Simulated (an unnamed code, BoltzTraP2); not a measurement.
## NaAgH2 (invented, CuAu-ordered zincblende type): deformation potentials from strained cells

Wanted: volume and shear deformation potentials of NaAgH2 (invented, CuAu-ordered zincblende type), with elastic constants from the same runs. The cell was relaxed beforehand at this level; its volume lies 0.5 % over that of the starting entry.

Method: DFT PBEsol, scalar-relativistic, plane waves, PAW, in the unnamed code.

## Step 1: Set-up

It takes space group P-4m2 (No. 115, tetragonal). The conventional cell has a = 3.305 Å, b = 3.305 Å, c = 4.756 Å, α = 90.00°, β = 90.00°, γ = 90.00°. Na has 4 H at 2.23 Å nearest. Nearest to Ag lie 4 H at 1.87 Å. Nearest to H lie 2 Ag at 1.87 Å and 2 Na at 2.23 Å. Farther neighbours are not listed.

## Step 2: Tight relaxation

The runs that follow take small differences, which need a base closer to rest than an ordinary relaxation gives.

input.yaml

```yaml
crystal:
  lattice:
    - [3.3050109462, 0.0, 0.0]
    - [0.0, 3.3050109462, 0.0]
    - [0.0, 0.0, 4.7559048772]
  atoms:
    - { symbol: Na, position: [0.0, 0.0, 0.0] }
    - { symbol: Ag, position: [0.5, 0.5, 0.5] }
    - { symbol: H, position: [0.0, 0.5, 0.3146490132] }
    - { symbol: H, position: [0.5, 0.0, 0.6853509868] }
kpoints:
  mp_grid: { grid: [8, 8, 6] }
hamiltonian:
  xc: pbesol
scf:
  occupations: { method: fixed }
output:
  forces: true
  stress: true
  eigenvalues: true
relax:
  adjacent_minimum: "off"
  f_tol: 0.001
  max_steps: 60
  cell: { stress_tol: 0.01 }
```

Started as:

```console
$ dft run input.yaml --threads 2 --pin off --max-ram 5120MiB --backend cpu --events-out ev --progress --plain --runs-dir out
```

Numbers of over 12 decimals in the logs are rounded to 6 here.

The log of the run:

```text
Engine: dft, aarch64-unknown-linux-gnu
Pseudopotentials: kind: paw
Pseudopotential: Na, paw, valence charge 9, recommended cutoff 420 eV (normal), Na.paw
Pseudopotential: Ag, paw, valence charge 19, recommended cutoff 420 eV (normal), Ag.paw
Pseudopotential: H, paw, valence charge 1, recommended cutoff 420 eV (normal), H.paw
Functional definition: PBEsol
  exchange = pbesol_x
[...]
F+E_penalty+E_count = -9029.46998347 eV   max|allowed force component| = 8.780e-5 eV/Å   (the final SCF, on the basis selected at the relaxed cell)
  cell:  # Å, volume = 51.9742 Å³
    - [3.308223, 0.0, 0]
    - [0.0, 3.308223, 0.0]
    - [0, 0.0, 4.748959]
  atoms:
    - { symbol: Na, position: [0, 0.0, 0.0] }
    - { symbol: Ag, position: [0.5, 0.5, 0.5] }
    - { symbol: H, position: [0, 0.5, 0.314671] }
    - { symbol: H, position: [0.5, 0.0, 0.685329] }
[key lines of the parts left out:]
SCF converged after 5 iterations
Free energy (F): -9029.469983 eV
Fermi energy:    6.528898 eV
P = ⅓ Tr σ = -0.0004 GPa (-0.004 kbar)
```

The job ended after 12 s (2 threads of Arm Neoverse V2, shared host; peak memory 0.37 GiB).

The steps of the relaxation:

| step | energy less that of the first step (eV) | largest force component (eV/Å) | pressure (GPa) | volume (Å³) |
| --- | --- | --- | --- | --- |
| 1 | 0.0000 | 0.0037 | 0.03 | 51.95 |
| 2 | 0.0000 | 0.0010 | 0.00 | 51.97 |
| 3 | 0.0000 | 0.0009 | 0.00 | 51.97 |
| 4 | 0.0000 | 0.0001 | 0.00 | 51.97 |
| 5* | 0.0000 | 0.0001 | 0.00 | 51.97 |

Relaxation steps marked * repeat the geometry before them on a plane-wave basis chosen anew for their cell, so energy and pressure can jump there.

The run keeps the 8 symmetry operations that it works with, so distortions that break them were not tested.

| conventional cell, symmetrised | before | after | change |
| --- | --- | --- | --- |
| a (Å) | 3.305 | 3.308 | +0.1 % |
| b (Å) | 3.305 | 3.308 | +0.1 % |
| c (Å) | 4.756 | 4.749 | -0.1 % |
| volume (Å³/atom) | 12.99 | 12.99 | +0.0 % |

Final coordinates:

```xyz
4
Lattice="3.3082 0.0000 0.0000 0.0000 3.3082 0.0000 0.0000 0.0000 4.7490" Properties=species:S:1:pos:R:3 pbc="T T T"
Na    0.0000    0.0000    0.0000
Ag    1.6541    1.6541    2.3745
H     0.0000    1.6541    1.4944
H     1.6541    0.0000    3.2546
```

Numbers from this step:

- free energy: -9029.4700 eV
- pressure: -4.48e-4 GPa
- energy per atom: -2257.3675 eV
- volume per atom: 12.99 Å³
- VBM k: 0.25, 0.25, 0
- CBM k: 0, -0.5, -0.5
- gap on the ground-state mesh: 0.6436 eV
- direct gap on the ground-state mesh: 2.490 eV

The cell grew by 0.0 % in volume.

## Step 3: Curvature at the band edges

Central differences along 13 directions give the curvature at each extremum. Two step lengths are used, which the caption names.

input.yaml

```yaml
crystal:
  lattice:
    - [3.3082228883, 0.0, 0.0]
    - [0.0, 3.3082228883, 0.0]
    - [0.0, 0.0, 4.7489589068]
  atoms:
    - { symbol: Na, position: [0.0, 0.0, 0.0] }
    - { symbol: Ag, position: [0.5, 0.5, 0.5] }
    - { symbol: H, position: [0.0, 0.5, 0.3146705258] }
    - { symbol: H, position: [0.5, 0.0, 0.6853294742] }
kpoints:
  mp_grid: { grid: [8, 8, 6] }
hamiltonian:
  xc: pbesol
scf:
  occupations: { method: gaussian, width: 0.01 }
  n_extra_bands: 10
output:
  eigenvalues: true
  eigenstates:
    kpoints:
      - [0.0, -0.5, -0.5]
      - [0.00421216, -0.5, -0.5]
      - [0.0, -0.49578784, -0.5]
      - [0.0, -0.5, -0.493953438]
      - [0.002978447, -0.497021553, -0.5]
      - [0.002978447, -0.502978447, -0.5]
      - [0.002978447, -0.5, -0.495724435]
      - [0.002978447, -0.5, -0.504275565]
      [... 98 more points cut here ...]
checkpoint:
  read: start.run
  write: ck
  compress: false
  write_wavefunctions: false
  write_every: 100000
```

The log of the run:

```text
Warning: checkpoint.read: basis.xc_grid differs: saved 2, current 1 (points along each axis for each point of the dense box; where the key is left out runs that use forces, runs that use the stress, dielectric runs by a finite field, finite-displacement phonons, runs of phonons.displacement_patterns under a GGA or a meta-GGA, phonons by method: dfpt, dielectric runs by the response, runs on support functions, runs on [...]
[...]
--- Band table (eV; the first three rows and the last of 60) ---
  k-point 0: bands = [... 11 lower, 2.7689, 2.7689, 3.1494, 5.5769, 10.3199, 14.1263, 14.4392, 15.0418, ... 6 higher]
  k-point 1: bands = [... 11 lower, 2.7651, 2.7651, 3.1496, 5.0421, 10.8984, 13.7376, 14.9781, 15.1832, ... 6 higher]
  k-point 2: bands = [... 11 lower, 2.7575, 2.7575, 3.1501, 4.0837, 11.8422, 13.2440, 15.5260, 15.5260, ... 6 higher]
  k-point 59: bands = [... 11 lower, 2.9257, 3.3218, 5.4206, 5.4206, 9.9771, 10.2064, 11.8224, 11.8224, ... 6 higher]
[key lines of the parts left out:]
SCF converged after 2 iterations
Free energy (F): -9029.469969 eV
Fermi energy:    6.850754 eV
```

It took 6.4 s on 2 threads; peak memory 0.35 GiB; 13 s of CPU time.

This step gave:

```
gap                             : 0.6429 eV
least direct gap at the extrema : 2.508 eV
```

Principal masses from central differences at 0.008 and 0.03 1/Å; none where several bands meet, where no mass tensor could be fitted or where the gap at the point is too small for a parabola. Band extrema:

| band | point | k1 | k2 | k3 | valleys in the zone | degeneracy | E - E_VBM (eV) | direct gap there (eV) | m1 (m_e) | m2 (m_e) | m3 (m_e) | DOS mass of one valley (m_e) | conductivity mass (m_e) | non-parabolicity (1/eV) |
| --- | --- | --- | --- | --- | --- | --- | --- | --- | --- | --- | --- | --- | --- | --- |
| conduction | R | 0 | -0.5 | -0.5 | 2 | 1 | 0.6429 | 2.508 | 0.43 | 0.613 | 0.85 | 0.607 | 0.584 | - |
| valence | Γ-M 0.49 | 0.2464 | 0.2464 | 0 | 4 | 1 | 0 | 4.233 | 0.531 | 0.59 | 0.849 | 0.643 | 0.631 | - |

The refined gap is 0.643 eV, within a few meV of the value on the ground-state mesh.

## Step 4: Strained cell: uniform, +0.5 %

Uniform scaling of the cell gives the volume potentials and the stiffness against it.

The cell differs from the one that the last finished run ended in (a 3.308 → 3.325 Å, b 3.308 → 3.325 Å, c 4.749 → 4.773 Å).

input.yaml

```yaml
crystal:
  lattice:
    - [3.3247640028, 0.0, 0.0]
    - [0.0, 3.3247640028, 0.0]
    - [0.0, 0.0, 4.7727037013]
  atoms:
    - { symbol: Na, position: [0.0, 0.0, 0.0] }
    - { symbol: Ag, position: [0.5, 0.5, 0.5] }
    - { symbol: H, position: [0.0, 0.5, 0.3146705258] }
    - { symbol: H, position: [0.5, 0.0, 0.6853294742] }
kpoints:
  mp_grid: { grid: [6, 6, 6] }
hamiltonian:
  xc: pbesol
scf:
  occupations: { method: gaussian, width: 0.01 }
  n_extra_bands: 7
output:
  forces: true
  stress: true
  eigenvalues: true
  eigenstates:
    kpoints:
      - [0.0, 0.5, 0.5]
      - [0.5, 0.0, 0.5]
      - [-0.246411097, -0.246411097, 0.0]
      - [-0.246411097, 0.246411097, 0.0]
  write_potential: true
  volumetric_format: npy
relax:
  adjacent_minimum: "off"
  f_tol: 0.002
  max_steps: 30
```

The log of the run:

```text
[...]
--- Relaxed structure (2 steps of the walk, 2 accepted, 0 SCFs on fresh bases) ---
  F+E_penalty+E_count = -9029.46975457 eV   max|allowed force component| = 1.460e-3 eV/Å
  atoms:
    - { symbol: Na, position: [0, 0.0, 0] }
    - { symbol: Ag, position: [0.500000, 0.500000, 0.500000] }
    - { symbol: H, position: [0, 0.500000, 0.315989] }
    - { symbol: H, position: [0.500000, 0.0, 0.684011] }
[key lines of the parts left out:]
SCF converged after 6 iterations
Free energy (F): -9029.469755 eV
Fermi energy:    6.566193 eV
P = ⅓ Tr σ = -0.6003 GPa (-6.003 kbar)
```

It took 4.2 s on 2 threads; peak memory 0.34 GiB.

The steps of the relaxation:

| step | energy less that of the first step (eV) | largest force component (eV/Å) |
| --- | --- | --- |
| 1 | 0.0000 | 0.0183 |
| 2 | -0.0001 | 0.0015 |

Forces are held to the 8 operations that the run works with; a distortion that breaks them can't arise in this run.

The relaxed structure:

```xyz
4
Lattice="3.3248 0.0000 0.0000 0.0000 3.3248 0.0000 0.0000 0.0000 4.7727" Properties=species:S:1:pos:R:3 pbc="T T T"
Na    0.0000    0.0000    0.0000
Ag    1.6624    1.6624    2.3864
H     0.0000    1.6624    1.5081
H     1.6624    0.0000    3.2646
```

A gap read on the k-mesh alone can miss the band edges.

From the run's Fermi level; bands 1 to 15 are filled. Levels at the listed points:

| k1 | k2 | k3 | band 13 (eV) | band 14 (eV) | band 15 (eV) | band 16 (eV) | band 17 (eV) | band 18 (eV) |
| --- | --- | --- | --- | --- | --- | --- | --- | --- |
| 0 | 0.5 | 0.5 | -3.897 | -2.26 | -2.06 | 0.457 | 2.743 | 9.154 |
| 0.5 | 0 | 0.5 | -3.897 | -2.26 | -2.06 | 0.457 | 2.743 | 9.154 |
| -0.2464 | -0.2464 | 0 | -4.103 | -3.807 | -0.2059 | 4.011 | 4.494 | 5.156 |
| -0.2464 | 0.2464 | 0 | -4.103 | -3.807 | -0.2059 | 4.011 | 4.494 | 5.156 |

The pressure is -0.60 GPa.

## Step 5: Strained cell: uniform, -0.5 %

The opposite sign, so that central differences cancel the even orders.

The cell differs from the one that the last finished run ended in (a 3.325 → 3.292 Å, b 3.325 → 3.292 Å, c 4.773 → 4.725 Å).

input.yaml: that of step 4 with these lines changed.

```diff
@@ -2,5 +2,5 @@
   lattice:
-    - [3.3247640028, 0.0, 0.0]
-    - [0.0, 3.3247640028, 0.0]
-    - [0.0, 0.0, 4.7727037013]
+    - [3.2916817739, 0.0, 0.0]
+    - [0.0, 3.2916817739, 0.0]
+    - [0.0, 0.0, 4.7252141122]
   atoms:
```

The log of the run:

```text
[...]
Crystal: 4 atoms, lattice volume = 51.198 Å³
Basis set: ecut = 420 eV, 1007 PW (Γ), exchange–correlation on 48×48×64 points (8 copies of the dense FFT grid, shifted against one another)
Bands: 22, of which v1, the nominal top of the filled ones, is band 15 counted from 1 (14 counted from 0)
Symmetry: 8 space group operations
[...]
k-point 39: bands = [... 11 lower, 3.0660, 3.4753, 5.5864, 5.5864, 10.2115, 10.3695, 12.0168, 12.0168, ... 3 higher]
--- Relaxed structure (3 steps of the walk, 3 accepted, 0 SCFs on fresh bases) ---
  F+E_penalty+E_count = -9029.46997718 eV   max|allowed force component| = 2.949e-5 eV/Å
  atoms:
    - { symbol: Na, position: [0, 0.0, 0] }
    - { symbol: Ag, position: [0.5, 0.5, 0.5] }
    - { symbol: H, position: [0, 0.5, 0.312670] }
    - { symbol: H, position: [0.5, 0.0, 0.687330] }
[key lines of the parts left out:]
SCF converged after 4 iterations
Free energy (F): -9029.469977 eV
Fermi energy:    6.866486 eV
P = ⅓ Tr σ = 0.5836 GPa (5.836 kbar)
```

Run time: 5.5 s. Hardware: 2 threads; peak memory 0.35 GiB.

Step by step:

| step | energy less that of the first step (eV) | largest force component (eV/Å) |
| --- | --- | --- |
| 1 | 0.0000 | 0.0319 |
| 2 | -0.0003 | 0.0024 |
| 3 | -0.0003 | 0.0000 |

The run keeps the 8 symmetry operations that it works with, so distortions that break them were not tested.

The relaxed structure:

```cif
data_structure
_symmetry_space_group_name_H-M 'P 1'
_symmetry_Int_Tables_number 1
_cell_length_a 3.2917
_cell_length_b 3.2917
_cell_length_c 4.7252
_cell_angle_alpha 90.000
_cell_angle_beta 90.000
_cell_angle_gamma 90.000
_cell_volume 51.20
loop_
_atom_site_label
_atom_site_type_symbol
_atom_site_fract_x
_atom_site_fract_y
_atom_site_fract_z
_atom_site_occupancy
Na1 Na 0.00000 0.00000 0.00000 1
Ag2 Ag 0.50000 0.50000 0.50000 1
H3 H 0.00000 0.50000 0.31267 1
H4 H 0.50000 0.00000 0.68733 1
```

From the run's Fermi level; bands 1 to 15 are filled. Levels at the listed points:

| k1 | k2 | k3 | band 13 (eV) | band 14 (eV) | band 15 (eV) | band 16 (eV) | band 17 (eV) | band 18 (eV) |
| --- | --- | --- | --- | --- | --- | --- | --- | --- |
| 0 | 0.5 | 0.5 | -3.92 | -2.266 | -2.05 | 0.4571 | 2.804 | 9.35 |
| 0.5 | 0 | 0.5 | -3.92 | -2.266 | -2.05 | 0.4571 | 2.804 | 9.35 |
| -0.2464 | -0.2464 | 0 | -4.147 | -3.835 | -0.1757 | 4.086 | 4.612 | 5.327 |
| -0.2464 | 0.2464 | 0 | -4.147 | -3.835 | -0.1757 | 4.086 | 4.612 | 5.327 |

The pressure is 0.58 GPa.

First to last step the energy falls by 0.000 eV; the largest move, 0.009 Å, is that of H3 and 1 other atom alike.

## Step 6: Strained cell: along x, +0.5 %

A stretch along x gives the potentials and stresses for that axis.

The cell differs from the one that the last finished run ended in (a 3.292 → 3.325 Å, b 3.292 → 3.308 Å, c 4.725 → 4.749 Å).

input.yaml: that of step 5 with these lines changed.

```diff
@@ -2,5 +2,5 @@
   lattice:
-    - [3.2916817739, 0.0, 0.0]
-    - [0.0, 3.2916817739, 0.0]
-    - [0.0, 0.0, 4.7252141122]
+    - [3.3247640028, 0.0, 0.0]
+    - [0.0, 3.3082228883, 0.0]
+    - [0.0, 0.0, 4.7489589068]
   atoms:
```

The log of the run:

```text
[...]
Crystal: 4 atoms, lattice volume = 52.234 Å³
Basis set: ecut = 420 eV, 1039 PW (Γ), exchange–correlation on 48×48×64 points (8 copies of the dense FFT grid, shifted against one another)
Bands: 22, of which v1, the nominal top of the filled ones, is band 15 counted from 1 (14 counted from 0)
Symmetry: 4 space group operations
[...]
k-point 63: bands = [... 11 lower, 2.8762, 3.2623, 5.3493, 5.3661, 9.8864, 10.1474, 11.7487, 11.7566, ... 3 higher]
--- Relaxed structure (4 steps of the walk, 4 accepted, 0 SCFs on fresh bases) ---
  F+E_penalty+E_count = -9029.47091192 eV   max|allowed force component| = 5.095e-5 eV/Å
  atoms:
    - { symbol: Na, position: [0.0, 0.0, -0.000535955] }
    - { symbol: Ag, position: [0.5, 0.5, 0.499483] }
    - { symbol: H, position: [0.0, 0.5, 0.315558] }
    - { symbol: H, position: [0.5, 0.0, 0.685495] }
[key lines of the parts left out:]
SCF converged after 4 iterations
Free energy (F): -9029.470912 eV
Fermi energy:    6.658178 eV
P = ⅓ Tr σ = -0.2224 GPa (-2.224 kbar)
```

Run time: 11 s. Hardware: 2 threads; peak memory 0.38 GiB.

No atom moved by 0.005 Å in the relaxation.

From the run's Fermi level; bands 1 to 15 are filled. Levels at the listed points:

| k1 | k2 | k3 | band 13 (eV) | band 14 (eV) | band 15 (eV) | band 16 (eV) | band 17 (eV) | band 18 (eV) |
| --- | --- | --- | --- | --- | --- | --- | --- | --- |
| 0 | 0.5 | 0.5 | -3.898 | -2.242 | -2.03 | 0.4834 | 2.782 | 9.227 |
| 0.5 | 0 | 0.5 | -3.899 | -2.276 | -2.074 | 0.4407 | 2.763 | 9.238 |
| -0.2464 | -0.2464 | 0 | -4.112 | -3.812 | -0.1885 | 4.042 | 4.54 | 5.223 |
| -0.2464 | 0.2464 | 0 | -4.112 | -3.812 | -0.1885 | 4.042 | 4.54 | 5.223 |

## Step 7: Strained cell: along x, -0.5 %

The same strain reversed: the difference of the two runs gives the linear term.

The cell differs from the one that the last finished run ended in (a 3.325 → 3.292 Å).

input.yaml: that of step 6 with these lines changed.

```diff
@@ -2,3 +2,3 @@
   lattice:
-    - [3.3247640028, 0.0, 0.0]
+    - [3.2916817739, 0.0, 0.0]
     - [0.0, 3.3082228883, 0.0]
```

The log of the run:

```text
[...]
Crystal: 4 atoms, lattice volume = 51.714 Å³
Basis set: ecut = 420 eV, 1023 PW (Γ), exchange–correlation on 48×48×64 points (8 copies of the dense FFT grid, shifted against one another)
Bands: 22, of which v1, the nominal top of the filled ones, is band 15 counted from 1 (14 counted from 0)
Symmetry: 4 space group operations
[...]
k-point 63: bands = [... 11 lower, 2.9728, 3.3772, 5.4746, 5.4915, 10.0676, 10.2665, 11.8831, 11.8917, ... 3 higher]
--- Relaxed structure (4 steps of the walk, 4 accepted, 0 SCFs on fresh bases) ---
  F+E_penalty+E_count = -9029.47115742 eV   max|allowed force component| = 4.518e-4 eV/Å
  atoms:
    - { symbol: Na, position: [0.0, 0.0, 0.000546519] }
    - { symbol: Ag, position: [0.5, 0.5, 0.500524] }
    - { symbol: H, position: [0.0, 0.5, 0.313020] }
    - { symbol: H, position: [0.5, 0.0, 0.685909] }
[key lines of the parts left out:]
SCF converged after 4 iterations
Free energy (F): -9029.471157 eV
Fermi energy:    6.749404 eV
P = ⅓ Tr σ = 0.1670 GPa (1.670 kbar)
```

Wall time 11 s (2 threads); peak memory 0.38 GiB; 22 s of CPU time.

Relaxation path:

| step | energy less that of the first step (eV) | largest force component (eV/Å) |
| --- | --- | --- |
| 1 | 0.0000 | 0.0290 |
| 2 | -0.0001 | 0.0087 |
| 3 | -0.0002 | 0.0021 |
| 4 | -0.0002 | 0.0005 |

The run keeps the 4 symmetry operations that it works with, so distortions that break them were not tested.

The relaxed structure:

```cif
data_structure
_symmetry_space_group_name_H-M 'P 1'
_symmetry_Int_Tables_number 1
_cell_length_a 3.2917
_cell_length_b 3.3082
_cell_length_c 4.7490
_cell_angle_alpha 90.000
_cell_angle_beta 90.000
_cell_angle_gamma 90.000
_cell_volume 51.71
loop_
_atom_site_label
_atom_site_type_symbol
_atom_site_fract_x
_atom_site_fract_y
_atom_site_fract_z
_atom_site_occupancy
Na1 Na 0.00000 0.00000 0.00055 1
Ag2 Ag 0.50000 0.50000 0.50052 1
H3 H 0.00000 0.50000 0.31302 1
H4 H 0.50000 0.00000 0.68591 1
```

From the run's Fermi level; bands 1 to 15 are filled. Levels at the listed points:

| k1 | k2 | k3 | band 13 (eV) | band 14 (eV) | band 15 (eV) | band 16 (eV) | band 17 (eV) | band 18 (eV) |
| --- | --- | --- | --- | --- | --- | --- | --- | --- |
| 0 | 0.5 | 0.5 | -3.891 | -2.262 | -2.057 | 0.4522 | 2.787 | 9.297 |
| 0.5 | 0 | 0.5 | -3.895 | -2.228 | -2.012 | 0.4957 | 2.805 | 9.288 |
| -0.2464 | -0.2464 | 0 | -4.114 | -3.807 | -0.172 | 4.075 | 4.591 | 5.282 |
| -0.2464 | 0.2464 | 0 | -4.114 | -3.807 | -0.172 | 4.075 | 4.591 | 5.282 |

First to last step the energy falls by 0.000 eV; the largest move, 0.008 Å, is that of H3.

## Step 8: Strained cell: along z, +0.5 %

A stretch along z gives the potentials and stresses for that axis.

The cell differs from the one that the last finished run ended in (a 3.292 → 3.308 Å, c 4.749 → 4.773 Å).

input.yaml: that of step 7 with these lines changed.

```diff
@@ -2,5 +2,5 @@
   lattice:
-    - [3.2916817739, 0.0, 0.0]
+    - [3.3082228883, 0.0, 0.0]
     - [0.0, 3.3082228883, 0.0]
-    - [0.0, 0.0, 4.7489589068]
+    - [0.0, 0.0, 4.7727037013]
   atoms:
```

The log of the run:

```text
[...]
Crystal: 4 atoms, lattice volume = 52.234 Å³
Basis set: ecut = 420 eV, 1039 PW (Γ), exchange–correlation on 48×48×64 points (8 copies of the dense FFT grid, shifted against one another)
Bands: 22, of which v1, the nominal top of the filled ones, is band 15 counted from 1 (14 counted from 0)
Symmetry: 8 space group operations
[...]
k-point 39: bands = [... 11 lower, 2.8811, 3.2806, 5.3814, 5.3814, 9.9255, 10.1643, 11.7590, 11.7590, ... 3 higher]
--- Relaxed structure (2 steps of the walk, 2 accepted, 0 SCFs on fresh bases) ---
  F+E_penalty+E_count = -9029.47117088 eV   max|allowed force component| = 3.254e-4 eV/Å
  atoms:
    - { symbol: Na, position: [0, 0.0, 0] }
    - { symbol: Ag, position: [0.5, 0.5, 0.500000] }
    - { symbol: H, position: [0, 0.5, 0.314371] }
    - { symbol: H, position: [0.5, 0.0, 0.685629] }
[key lines of the parts left out:]
SCF converged after 5 iterations
Free energy (F): -9029.471171 eV
Fermi energy:    6.654956 eV
P = ⅓ Tr σ = -0.2348 GPa (-2.348 kbar)
```

It took 4 s on 2 threads; peak memory 0.35 GiB.

From the run's Fermi level; bands 1 to 15 are filled. Levels at the listed points:

| k1 | k2 | k3 | band 13 (eV) | band 14 (eV) | band 15 (eV) | band 16 (eV) | band 17 (eV) | band 18 (eV) |
| --- | --- | --- | --- | --- | --- | --- | --- | --- |
| 0 | 0.5 | 0.5 | -3.888 | -2.244 | -2.041 | 0.4693 | 2.766 | 9.214 |
| 0.5 | 0 | 0.5 | -3.888 | -2.244 | -2.041 | 0.4693 | 2.766 | 9.214 |
| -0.2464 | -0.2464 | 0 | -4.103 | -3.799 | -0.19 | 4.045 | 4.546 | 5.218 |
| -0.2464 | 0.2464 | 0 | -4.103 | -3.799 | -0.19 | 4.045 | 4.546 | 5.218 |

(Continued in part 2 of 2.)

[Launcher and loader lines and one remark on files are left out of these logs.]

[Logs are printed without paths, hosts, clocks, repeated set-up lines and the standing remarks that a program may print on its own settings, such as how far it seeks lower states.]

[Hosts, paths, dates, database ids (printed as entryN), source tags and the programs' standing remarks are cut or masked in the printed files.]
